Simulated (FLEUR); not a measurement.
## Fe2O3 (Hematite): which magnetic order is lowest

A self-consistent run ends on one state, which hangs on the start. Several orders of Fe2O3 (Hematite) are started in FLEUR and their energies compared.

Main program and level: FLEUR MaX-R8.1; PBE with U = 4.5 eV on Fe d; all-electron FLAPW, Dirac cores, scalar-relativistic bands.

**1. The starting structure**

It takes space group R-3c (No. 167, trigonal). Conventional cell: a = 5.038 Å, b = 5.038 Å, c = 13.772 Å, α = 90.00°, β = 90.00°, γ = 120.00°. Fe has 6 O at 1.95 to 2.12 Å nearest. O has 4 Fe at 1.95 to 2.12 Å nearest. Farther neighbours and most contacts between anions are not listed.

Coordinates:

```cif
data_structure
_symmetry_space_group_name_H-M 'P 1'
_symmetry_Int_Tables_number 1
_cell_length_a 5.4346
_cell_length_b 5.4346
_cell_length_c 5.4346
_cell_angle_alpha 55.228
_cell_angle_beta 55.228
_cell_angle_gamma 55.228
_cell_volume 100.91
loop_
_atom_site_label
_atom_site_type_symbol
_atom_site_fract_x
_atom_site_fract_y
_atom_site_fract_z
_atom_site_occupancy
Fe1 Fe 0.35530 0.35530 0.35530 1
Fe2 Fe 0.14470 0.14470 0.14470 1
Fe3 Fe 0.64470 0.64470 0.64470 1
Fe4 Fe 0.85530 0.85530 0.85530 1
O5 O 0.55590 0.94410 0.25000 1
O6 O 0.25000 0.55590 0.94410 1
O7 O 0.94410 0.25000 0.55590 1
O8 O 0.44410 0.05590 0.75000 1
O9 O 0.75000 0.44410 0.05590 1
O10 O 0.05590 0.75000 0.44410 1
```

Steps with spin–orbit coupling that held too few empty states are left out.

**2. Run 1 (ferro ++++)**

The parallel start is the test of whether parallel moments hold. A Hubbard U acts on the open shell, since semilocal functionals spread its electrons too much.

inpgen writes inp.xml from crystal.txt; cutoffs, mixing, functional, smearing and local orbitals are then set in the file. The k list default-1 (kpts.xml, not shown) is a Γ-centred 6×6×6 mesh; where the ranks do not divide the number of points, some are split in two of half the weight.

inp.xml

```
<?xml version="1.0" encoding="UTF-8" standalone="no"?>
<fleurInput fleurInputVersion="0.39">
   <comment>
      Fe2O3
   </comment>
   <calculationSetup>
      <cutoffs Kmax="4.4" Gmax="13.2" GmaxXC="13.2" numbands="0"/>
      <scfLoop itmax="120" minDistance="0.0001" maxIterBroyd="15" imix="Anderson" alpha="0.05" precondParam="0.0" spinf="2.0" sdNocoIR="T"/>
      <coreElectrons ctail="T" frcor="F" kcrel="0" coretail_lmax="0"/>
      <xcFunctional name="pbe" relativisticCorrections="F"/>
      <magnetism jspins="2"/>
      <soc l_soc="F" theta="0.0" phi="0.0" spav="F"/>
      <expertModes spex="0" secvar="F"/>
      <geometryOptimization l_f="F" forcealpha="1.0" forcemix="BFGS" epsdisp="0.00001" epsforce="0.00001"/>
      <ldaU l_linMix="F" mixParam="0.05" spinf="1.0"/>
   </calculationSetup>
   <cell>
      <bzIntegration valenceElectrons="100.0" mode="hist" fermiSmearingEnergy="0.00367493">
         <kPointListSelection listName="default-1"/>
         <xi:include xmlns:xi="http://www.w3.org/2001/XInclude" href="kpts.xml"> </xi:include>
      </bzIntegration>
      <xi:include xmlns:xi="http://www.w3.org/2001/XInclude" href="sym.xml"> </xi:include>
      <bulkLattice scale="1.0">
         <bravaisMatrix>
            <row-1>    4.7602201078862976     2.7483143606816314     8.6751027293933891</row-1>
            <row-2>   -4.7602201078862976     2.7483143606816314     8.6751027293933891</row-2>
            <row-3>    0.0000000000000000    -5.4966287213821596     8.6751027293933891</row-3>
         </bravaisMatrix>
      </bulkLattice>
   </cell>
   <atomSpecies>
      <species name="Iron (Fe) 4.000" element="Fe" atomicNumber="26">
         <mtSphere radius="2.29" gridPoints="757" logIncrement="0.016"/>
         <atomicCutoffs lmax="8" lnonsphr="6"/>
         <electronConfig flipSpins="F">
            <coreConfig>(1s1/2) (2s1/2) (2p1/2) (2p3/2)</coreConfig>
            <valenceConfig>(3s1/2) (3p1/2) (3p3/2) (4s1/2) (3d3/2) (3d5/2)</valenceConfig>
            <stateOccupation state="(3d3/2)" spinUp="2.0" spinDown="0.4"/>
            <stateOccupation state="(3d5/2)" spinUp="3.0" spinDown="0.6"/>
         </electronConfig>
         <energyParameters s="4" p="4" d="3" f="4"/>
         <ldaU l="2" U="4.5" J="0.0" l_amf="F"/>
         <lo type="SCLO" l="0" n="3" eDeriv="0"/>
         <lo type="SCLO" l="1" n="3" eDeriv="0"/>
      </species>
      <species name="Oxygen (O)" element="O" atomicNumber="8">
         <mtSphere radius="1.29" gridPoints="427" logIncrement="0.024"/>
         <atomicCutoffs lmax="6" lnonsphr="4"/>
         <electronConfig flipSpins="F">
            <coreConfig>(1s1/2)</coreConfig>
            <valenceConfig>(2s1/2) (2p1/2) (2p3/2)</valenceConfig>
            <stateOccupation state="(2p1/2)" spinUp="0.666667" spinDown="0.666667"/>
            <stateOccupation state="(2p3/2)" spinUp="1.333333" spinDown="1.333333"/>
         </electronConfig>
         <energyParameters s="2" p="2" d="3" f="4"/>
      </species>
   </atomSpecies>
   <atomGroups>
      <atomGroup species="Iron (Fe) 4.000">
         <relPos label="                   1">.3553000000 .3553000000 .3553000000</relPos>
         <relPos label="                   2">.1447000000 .1447000000 .1447000000</relPos>
         <relPos label="                   3">-.3553000000 -.3553000000 -.3553000000</relPos>
         <relPos label="                   4">-.1447000000 -.1447000000 -.1447000000</relPos>
         <force calculate="T" relaxXYZ="TTT"/>
      </atomGroup>
      <atomGroup species="Oxygen (O)">
         <relPos label="                   5">-.4441000000 -.0559000000 1.000/4.000</relPos>
         <relPos label="                   6">1.000/4.000 -.4441000000 -.0559000000</relPos>
         <relPos label="                   7">-.0559000000 1.000/4.000 -.4441000000</relPos>
         <relPos label="                   8">.4441000000 .0559000000 -1.000/4.000</relPos>
         <relPos label="                   9">-1.000/4.000 .4441000000 .0559000000</relPos>
         <relPos label="                  10">.0559000000 -1.000/4.000 .4441000000</relPos>
         <force calculate="T" relaxXYZ="TTT"/>
      </atomGroup>
   </atomGroups>
   <output dos="F" band="F" slice="F">
      <bandDOS minEnergy="-.5*Htr" maxEnergy="0.5*Htr" sigma="0.015" storeEVData="T"/>
      <plotting iplot="0" polar="F">
         <plot TwoD="T" vec1="  1.0  0.0  0.0" vec2="  0.0  1.0  0.0" vec3="  0.0  0.0  1.0" zero="  0.0  0.0  0.0" file="plot"/>
      </plotting>
      <moessbauerParams electricFieldGradient="F" isomerShift="F" coreHyperfine="F" valenceHyperfine="F"/>
   </output>
</fleurInput>
```

crystal.txt

```
Fe2O3
&input film=F cartesian=F /
2.51900000001  1.45434532809  4.59066666670
-2.51900000001  1.45434532809  4.59066666670
0.00000000000  -2.90869065619  4.59066666670
1.8897261246
1.0 1.0 1.0

10
26 0.35530000000  0.35530000000  0.35530000000 : 4.000
26 0.14470000000  0.14470000000  0.14470000000 : 4.000
26 0.64470000000  0.64470000000  0.64470000000 : 4.000
26 0.85530000000  0.85530000000  0.85530000000 : 4.000
8 0.55590000000  0.94410000000  0.25000000000
8 0.25000000000  0.55590000000  0.94410000000
8 0.94410000000  0.25000000000  0.55590000000
8 0.44410000000  0.05590000000  0.75000000000
8 0.75000000000  0.44410000000  0.05590000000
8 0.05590000000  0.75000000000  0.44410000000

&kpt div1=6 div2=6 div3=6 gamma=T /
```

Command:

```console
$ OMP_NUM_THREADS=1 inpgen -f crystal.txt > inpgen.log  # inp.xml is then edited as shown
$ OMP_NUM_THREADS=1 mpirun -n 4 fleur_MPI > fleur.log
```

Output:

```text
Welcome to FLEUR        (www.flapw.de)
      MaX-Release 8.1          (www.max-centre.eu)

 ========== k-point set info ==========
 Selected k-point list: default-1
 k-point list type: mesh
 6 x 6 x 6
 Number of k points: 32

 ------------Calculation Setup---------------------------
 Number of MPI-tasks      :            4
 Number of PE/node        :            4
 Number of OMP-threads    :            1
 k-points in parallel     :            4
 pe's per k-point         :            1
 No of k-point loops      :            8
 Eigenvalue solver        :       lapack
 Number of basis functions:         1056
 Approximate size of matrices (H+S) per k-point:         0.017 GB
 --------------------------------------------------------
 no density matrix found ... skipping LDA+U
 Reset of history
 Iteration:     1   Distance:      32.11991257 me/bohr^3
 Iteration:     2   Distance:      28.30936677 me/bohr^3
 Iteration:     3   Distance:      23.86196859 me/bohr^3
 Iteration:     4   Distance:      16.03959206 me/bohr^3
 Iteration:     5   Distance:      16.69835658 me/bohr^3
 Iteration:     6   Distance:       3.69057480 me/bohr^3
 Iteration:     7   Distance:       2.99528280 me/bohr^3
 Iteration:     8   Distance:       2.03813194 me/bohr^3
 Iteration:     9   Distance:       0.42810237 me/bohr^3
 Iteration:    10   Distance:       0.30476864 me/bohr^3
 Iteration:    11   Distance:       0.08713606 me/bohr^3
 Iteration:    12   Distance:       0.05891676 me/bohr^3
 Iteration:    13   Distance:       0.01711328 me/bohr^3
 Iteration:    14   Distance:       0.00992010 me/bohr^3
 Iteration:    15   Distance:       0.00200682 me/bohr^3
 Iteration:    16   Distance:       0.00026255 me/bohr^3
 Iteration:    17   Distance:       0.00024496 me/bohr^3
 Iteration:    18   Distance:       0.00020444 me/bohr^3
 Iteration:    19   Distance:       0.00006515 me/bohr^3

 ********************************************************************
 Run finished successfully
 Stop message:
   all done
 ********************************************************************

--- out.xml (last complete iteration) ---
<iteration numberForCurrentRun="   19" overallNumber="   19">
         [... left out ...]
         <bandgap value="1.1800752684" units="eV"/>
         <sumValenceSingleParticleEnergies value="-65.7399852582" units="Htr"/>
         <FermiEnergy value="0.2787620544" units="Htr"/>
         <valenceDensity>
            <mtCharges spin="1">
               <mtCharge atomType="1" total="9.4012105" s="1.1737258" p="3.2229010" d="4.9391510" f="0.0467694"/>
               <mtCharge atomType="2" total="2.2011889" s="0.6461340" p="1.5522428" d="0.0024402" f="0.0003110"/>
            </mtCharges>
            <mtCharges spin="2">
               <mtCharge atomType="1" total="5.0828741" s="1.1456333" p="3.1866751" d="0.6932810" f="0.0411907"/>
               <mtCharge atomType="2" total="1.8868533" s="0.6217160" p="1.2640877" d="0.0009204" f="0.0001057"/>
            </mtCharges>
            <spinDependentCharge spin="1" total="59.9995961" interstitial="9.1876208" mtSpheres="50.8119753"/>
            <spinDependentCharge spin="2" total="40.0004039" interstitial="8.3477878" mtSpheres="31.6526162"/>
            <totalCharge value="100.0000000000"/>
         </valenceDensity>
         [... left out ...]
         <allElectronCharges>
            <spinDependentCharge spin="1" total="85.9995961" interstitial="9.1876331" mtSpheres="76.8119629"/>
            <spinDependentCharge spin="2" total="66.0004039" interstitial="8.3478000" mtSpheres="57.6526039"/>
            <totalCharge value="151.9999999949"/>
         </allElectronCharges>
         <magneticMomentsInMTSpheres units="muBohr">
            <globalMagMoment atomType="1" vec="0.00000   0.00000   4.31834"/>
            <localMagMoment atomType="1" vec="0.00000   0.00000   4.31834"/>
            <globalMagMoment atomType="2" vec="0.00000   0.00000   0.31434"/>
            <localMagMoment atomType="2" vec="0.00000   0.00000   0.31434"/>
         </magneticMomentsInMTSpheres>
         <moessbauerParams unitsHFF="kG" unitsIS="e/bohr^3" unitsEFG="Htr/bohr^2">
         </moessbauerParams>
         <totalEnergy value="    -5542.3291040234" units="Htr">
            <sumOfEigenvalues value="    -3181.8996128149">
               <coreElectrons value="-3116.1596275567"/>
               <valenceElectrons value="-65.7399852582"/>
            </sumOfEigenvalues>
            <densityCoulombPotentialIntegral value="-8435.3200968999"/>
            <densityEffectivePotentialIntegral value="-8791.9426963730"/>
            <chargeDenXCDenIntegral value="-275.1843254759"/>
            <FockExchangeEnergyValence value="0.0000000000"/>
            <FockExchangeEnergyCore value="0.0000000000"/>
            <atomTypeDependentContributions atomType="1">
               <electronNucleiInteractionDifferentMTs value="6067.4862747053"/>
               <MadelungTerm value="-46.0898691545"/>
            </atomTypeDependentContributions>
            <atomTypeDependentContributions atomType="2">
               <electronNucleiInteractionDifferentMTs value="510.6416516049"/>
               <MadelungTerm value="-36.9689626489"/>
            </atomTypeDependentContributions>
            <dftUCorrection value="-1.6589444580"/>
            <tkbTimesEntropy value="0.0000232648"/>
            <freeEnergy value="-5542.3291272882"/>
            <extrapolationTo0K value="-5542.3291156558"/>
         </totalEnergy>
         <ldaUDensityMatrix>
            <densityMatrixFor spin="1" atomType="1" uIndex="1" l="2" U="4.50000000" J="0.00000000">
               (+0.98718,+0.00000) (+0.00000,+0.00000) (+0.00000,+0.00000) (+0.01861,+0.00272) (+0.00000,+0.00000)
               (+0.00000,+0.00000) (+0.99585,+0.00000) (+0.00000,+0.00000) (+0.00000,+0.00000) (-0.01861,-0.00272)
               (+0.00000,+0.00000) (+0.00000,+0.00000) (+0.97307,+0.00000) (+0.00000,+0.00000) (+0.00000,+0.00000)
               (+0.01861,-0.00272) (+0.00000,+0.00000) (+0.00000,+0.00000) (+0.99585,+0.00000) (+0.00000,+0.00000)
               (+0.00000,+0.00000) (-0.01861,+0.00272) (+0.00000,+0.00000) (+0.00000,+0.00000) (+0.98718,+0.00000)
            </densityMatrixFor>
            <densityMatrixFor spin="2" atomType="1" uIndex="1" l="2" U="4.50000000" J="0.00000000">
               (+0.12999,+0.00000) (+0.00000,+0.00000) (+0.00000,+0.00000) (+0.08663,+0.01759) (+0.00000,+0.00000)
               (+0.00000,+0.00000) (+0.17946,+0.00000) (+0.00000,+0.00000) (+0.00000,+0.00000) (-0.08663,-0.01759)
               (+0.00000,+0.00000) (+0.00000,+0.00000) (+0.07438,+0.00000) (+0.00000,+0.00000) (+0.00000,+0.00000)
               (+0.08663,-0.01759) (+0.00000,+0.00000) (+0.00000,+0.00000) (+0.17946,+0.00000) (+0.00000,+0.00000)
               (+0.00000,+0.00000) (-0.08663,+0.01759) (+0.00000,+0.00000) (+0.00000,+0.00000) (+0.12999,+0.00000)
            </densityMatrixFor>
         </ldaUDensityMatrix>
         <ldaUDensityMatrixConvergence>
            <distance spin="1" distance="0.000000"/>
            <distance spin="2" distance="0.000001"/>
         </ldaUDensityMatrixConvergence>
         <densityConvergence units="me/bohr^3">
            <chargeDensity spin="1" distance="0.0000510451"/>
            <chargeDensity spin="2" distance="0.0000270979"/>
            <overallChargeDensity distance="0.0000651499"/>
            <spinDensity distance="0.0000493486"/>
         </densityConvergence>
      </iteration>
```

Elapsed: 2.3 min, on 4 MPI ranks of Arm Neoverse V2, shared host; peak memory 0.44 GiB; 9.3 min of CPU time.

Spin moment in the muffin-tin sphere by atom:

| atom | spin moment in the muffin-tin sphere (μB) |
| --- | --- |
| Fe1 | 4.32 |
| Fe2 | 4.32 |
| Fe3 | 4.32 |
| Fe4 | 4.32 |
| O5 | 0.31 |
| O6 | 0.31 |
| O7 | 0.31 |
| O8 | 0.31 |
| O9 | 0.31 |
| O10 | 0.31 |

Read from the output:

| Property | Result |
| --- | --- |
| free energy | -150814.4586 eV |
| program's band gap on this mesh (in a metal only a level spacing) | 1.180 eV |
| magnetization | 20.00 μB |
| final state | ferromagnetic |

After 19 cycles the largest moment stands at 4.32 μB.

(Continued in part 2 of 2.)

[Logs and program files are shortened in this print: banners, set-up blocks, solver, clock and traceback lines can be left out without a mark of their own.]

[Logs are printed without paths, hosts, clocks, repeated set-up lines and the standing remarks that a program may print on its own settings, such as how far it seeks lower states.]

[Hosts, paths, dates, database ids (printed as entryN), source tags and the programs' standing remarks are cut or masked in the printed files.]

[Where a cell is said to come from a database of computed structures, the database is the Materials Project.]
